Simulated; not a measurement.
**A faulty run on antifluorite-type Li2O, size series (96 atoms)**

Program: an electronic-structure code. The cell: 32 O and 64 Li.

Contents of input.yaml:

```yaml
crystal:
  lattice:
    - [9.22, 0.0, 0.0]
    - [0.0, 9.22, 0.0]
    - [0.0, 0.0, 9.22]
  atoms:
    - { symbol: O, position: [0.00307, 0.01064, 0.00156] }
    - { symbol: Li, position: [0.10502, 0.12664, 0.115] }
    - { symbol: Li, position: [0.35665, 0.39521, 0.37103] }
    - { symbol: O, position: [0.98656, 0.25303, 0.24735] }
    - { symbol: Li, position: [0.10969, 0.36404, 0.37116] }
    - { symbol: Li, position: [0.38276, 0.1366, 0.11656] }
    - { symbol: O, position: [0.24576, 0.01159, 0.25046] }
    - { symbol: Li, position: [0.36546, 0.15266, 0.37556] }
    - { symbol: Li, position: [0.12391, 0.36334, 0.15127] }
    - { symbol: O, position: [0.2479, 0.24491, 0.00376] }
    - { symbol: Li, position: [0.37549, 0.38503, 0.10121] }
    - { symbol: Li, position: [0.1449, 0.12966, 0.37496] }
    - { symbol: O, position: [0.00106, 0.01405, 0.49512] }
    - { symbol: Li, position: [0.12057, 0.12311, 0.61273] }
    - { symbol: Li, position: [0.39018, 0.349, 0.88667] }
    - { symbol: O, position: [0.00687, 0.2366, 0.75296] }
    - { symbol: Li, position: [0.13872, 0.37002, 0.88337] }
    - { symbol: Li, position: [0.3607, 0.12934, 0.62195] }
    [... 72 atom lines left out ...]
    - { symbol: O, position: [0.75764, 0.48191, 0.75431] }
    - { symbol: Li, position: [0.86723, 0.59106, 0.88479] }
    - { symbol: Li, position: [0.64177, 0.88996, 0.61962] }
    - { symbol: O, position: [0.75645, 0.75029, 0.5055] }
    - { symbol: Li, position: [0.88804, 0.89454, 0.61365] }
    - { symbol: Li, position: [0.61824, 0.60977, 0.85294] }
kpoints:
  mp_grid: { grid: [1, 1, 1] }
hamiltonian:
  xc: pbe
scf:
  occupations: { method: fixed }
  eigensolver: { kind: { support_functions: { accuracy: medium, spacing: 0.45 } } }
  max_iter: 60
output:
  forces: true
```

Launch:

```
> dft run input.yaml --threads 4 --pin off --max-ram 8192MiB --backend cpu --events-out ev --progress --plain --runs-dir out
```

Numbers of over 12 decimals in the logs are rounded to 6 here.

What it wrote:

```text
Warning: scf.eigensolver.kind.support_functions: disabling space-group detection — the functions' gradient is summed over unrotated k-points, so no spatial operation reduces the k-mesh or symmetrises the density; time reversal is kept, so that k and −k are solved as one point where they differ and the mesh holds both, and exact exchange and, on two spinor components, a DFT+U term hold to it where the run has them: [...]
Warning: basis.ecutwfc = 464 eV, auto-derived: no grid that the accuracy of the support functions lays serves the files at the lower one that their records recommend; a deck with other species or settings can derive another value
settings of this run that can trade accuracy for cost: scf.eigensolver.kind.support_functions [...]
Engine: dft, aarch64-unknown-linux-gnu
Pseudopotentials: kind: paw
Pseudopotential: O, paw, valence charge 6, recommended cutoff 420 eV (normal), O.paw
Pseudopotential: Li, paw, valence charge 3, recommended cutoff 420 eV (normal), Li.paw
[... 5 lines on functional and potentials left out ...]
Crystal: 96 atoms, lattice volume = 783.777 Å³
Basis set: ecut = 464 eV, 17845 PW (Γ), exchange–correlation on 144×144×144 points (8 copies of the dense FFT grid, shifted against one another)
Bands: 231, of which v1, the nominal top of the filled ones, is band 192 counted from 1 (191 counted from 0)
Symmetry: 1 space group operations
k-points: 1
[... 5 lines on functional and potentials left out ...]
Initial density: superposition of atomic densities (chi_scale 0.1, normalization cell, long waves kept (reshape's long-wave potential 0.11 eV rms))
Initial wavefunctions: pseudopotential atomic-orbital guess
Functional: x = pbe(κ = 0.804, μ = 0.219515), c = pbe(β = 0.066725)
SCF iter   1: F=—  HF=-31286.899665 eV  |F-HF|=—  |Δ(HF+E_count)|=         —  Δρ=7.39e-2  dr2=1.97e1  ethr=1.00e-1
preconditioner: auto → Resta (q_TF=auto, 2.422 Å⁻¹)  ε∞=11.9  [insulator: Δε(μ)=4.780 eV  Ē_g=12.859 eV  n_scr=178 (ndim 8)  ℏωp=21.2 eV  f_vac=0.000  ε∞_Penn≈3.7]
SCF iter   2: F=—  HF=-31306.637915 eV  |F-HF|=—  |Δ(HF+E_count)|=    1.97e1  Δρ=2.63e-2  dr2=5.78e0  ethr=5.14e-3
SCF iter   3: F=—  HF=-31307.355588 eV  |F-HF|=—  |Δ(HF+E_count)|=   7.18e-1  Δρ=1.42e-2  dr2=1.15e0  ethr=1.51e-3  κ⁻¹=1.0e0(r=1)
SCF iter   4: F=—  HF=-31307.566506 eV  |F-HF|=—  |Δ(HF+E_count)|=   2.11e-1  Δρ=7.37e-3  dr2=5.51e-1  ethr=3.00e-4  κ⁻¹=4.2e-1(r=2)
SCF iter   5: F=—  HF=-31307.613402 eV  |F-HF|=—  |Δ(HF+E_count)|=   4.69e-2  Δρ=1.55e-3  dr2=1.84e-2  ethr=1.44e-4  κ⁻¹=2.6e-3(r=3)
SCF iter   6: F=—  HF=-31307.634972 eV  |F-HF|=—  |Δ(HF+E_count)|=   2.16e-2  Δρ=8.28e-4  dr2=4.24e-3  ethr=4.79e-6  κ⁻¹=8.8e-4(r=4)
SCF iter   7: F=—  HF=-31307.636953 eV  |F-HF|=—  |Δ(HF+E_count)|=   1.98e-3  Δρ=2.25e-4  dr2=5.65e-4  ethr=1.10e-6  κ⁻¹=7.5e-5(r=5)
SCF iter   8: F=—  HF=-31307.638094 eV  |F-HF|=—  |Δ(HF+E_count)|=   1.14e-3  Δρ=7.96e-5  dr2=1.23e-4  ethr=1.47e-7  κ⁻¹=1.3e-5(r=6)
SCF iter   9: F=—  HF=-31307.638718 eV  |F-HF|=—  |Δ(HF+E_count)|=   6.24e-4  Δρ=5.46e-5  dr2=3.22e-5  ethr=3.20e-8  κ⁻¹=4.2e-6(r=7)
SCF iter  10: F=—  HF=-31307.639172 eV  |F-HF|=—  |Δ(HF+E_count)|=   4.54e-4  Δρ=2.57e-5  dr2=7.27e-6  ethr=8.38e-9  κ⁻¹=6.0e-6(r=7)
SCF iter  11: F=-31307.639520 eV  HF=-31307.639520 eV  |F-HF|=1.98e-8  |Δ(HF+E_count)|=   3.49e-4  Δρ=7.67e-6  dr2=5.05e-7  ethr=1.89e-9
SCF 1 converged in 11 iterations: F = -31307.642269 eV  dr2 = 5.05e-7
[...]
SCF converged after 11 iterations
Stability not checked: this state was not tested for a lower state beside it, because the mixer in use, unlike msr1, does not test its closes by its own steps (another_mixer; see scf.mixing.algorithm and scf.lower_state_search)
Free energy (F): -31307.642269 eV
Harris-Foulkes:  -31307.642269 eV  (|F-HF|=1.98e-8)
Internal energy: -31307.642269 eV  (E = F + TS)
E sigma→0 (E₀):  -31307.642269 eV
Fermi energy:    3.229033 eV
--- Per-component energies (eV) ---
  E_band       = -5556.642877
  E_kinetic    = 7542.753628
  E_local      = -18351.278622  (includes V_loc(G=0)·N_el)
  E_nonlocal   = -933.076432
  E_softening  = -7.768929  (part of E_nonlocal)
  E_grid_corr  = -37.293289  (part of E_nonlocal)
  E_hartree    = 6097.921603
  E_xc         = -3241.806317
  E_vxc        = -4148.683625  (∫ρ·V_xc dr)
  E_paw        = -6305.267244  (= ΣΔE_a)
  E_vpaw       = -1862.261896  (= ΣTr[D̂ρ^β])
  E_aug_tail   = 0.047323  (compensation charges beyond the density's cutoff)
  E_ewald      = -16116.933459
  E_smearing   = -0.000000  (= −TS)
  E_closure    = -0.000000  (closes the sum)
  E_support_correction = -0.002749  (second-order, or where that is not computed along the SCF)
  E_support_correction_error = 4.2e-9  (of E_support_correction; not in F)
  Σ components = -31307.642269   (vs F -31307.642269, Δ=0.00e0)
--- Forces (eV/Å), atoms counted from 1 ---
  atom   1  O      0.25147983     1.16250136    -0.00450448
  atom   2  Li     0.59512451     0.04046869     0.55573335
  atom   3  Li     0.71981237    -0.75552442     0.16685735
  atom   4  O     -1.45769470     0.93325016    -1.00391800
  atom   5  Li    -0.53231035     0.45841382     1.17216018
  atom   6  Li    -0.68780081    -0.42783395     0.28593404
  atom   7  O     -0.63331213     2.11903751     0.46803038
  atom   8  Li     1.14101054    -1.04341750    -0.32601521
  atom   9  Li     0.16885371     0.46562005    -1.23548170
  atom  10  O     -0.30464277    -1.12073839     0.94500356
  atom  11  Li    -0.81803703    -0.92689742     1.56915678
  atom  12  Li    -1.43177878    -0.45481060    -0.23670525
  atom  13  O      0.89071244     1.12809899    -1.20737025
  atom  14  Li    -0.04638910    -0.03947238     0.38628193
[...]
atom  95  Li     0.15985842    -0.60558719     0.34196680
  atom  96  Li    -0.03474769     0.21219289     0.79102907
  max |Σ_I F_I| component: 1.25e1 eV/Å
--- Band table (eV) ---
  k-point 0: bands = ["-40.7238", "-40.6487", "-40.6360", "-40.4953", [... 184 levels ...], "2.9532", "3.1072", "3.1618", "3.2290", "7.8474", "7.8644", "7.8966", "8.0467", "8.7584", "8.8843", "8.9303", "9.0159"]
  guard bands above this table: 31 of the run's 231 bands (output.publish_guard_bands: true publishes all)
settings of this run that can trade accuracy for cost: scf.eigensolver.kind.support_functions [...]
```

The job ended after 58 s (4 threads of Arm Neoverse V2, shared host; peak memory 1.8 GiB; 3.7 min of CPU time).

Against a sound run (Kohn-Sham DFT, PBE, PAW (set soft_2), plane waves):

* r.m.s. difference of force components: 868.2 meV/Å
* longest difference of force vectors: 3183 meV/Å
* force difference over r.m.s. force: 140.1 %
* energy difference: 417.4 meV/atom

What is at fault here, and what would mend it?

A grid far too coarse: support_functions.accuracy = "medium" and support_functions.spacing = 0.45.

The fix is to leave the spacing at the level's default.

The run converged all the same, so the exit status doesn't show the fault.

[Logs are printed without paths, hosts, clocks, repeated set-up lines and the standing remarks that a program may print on its own settings, such as how far it seeks lower states.]

[Hosts, paths, dates, database ids (printed as entryN), source tags and the programs' standing remarks are cut or masked in the printed files.]
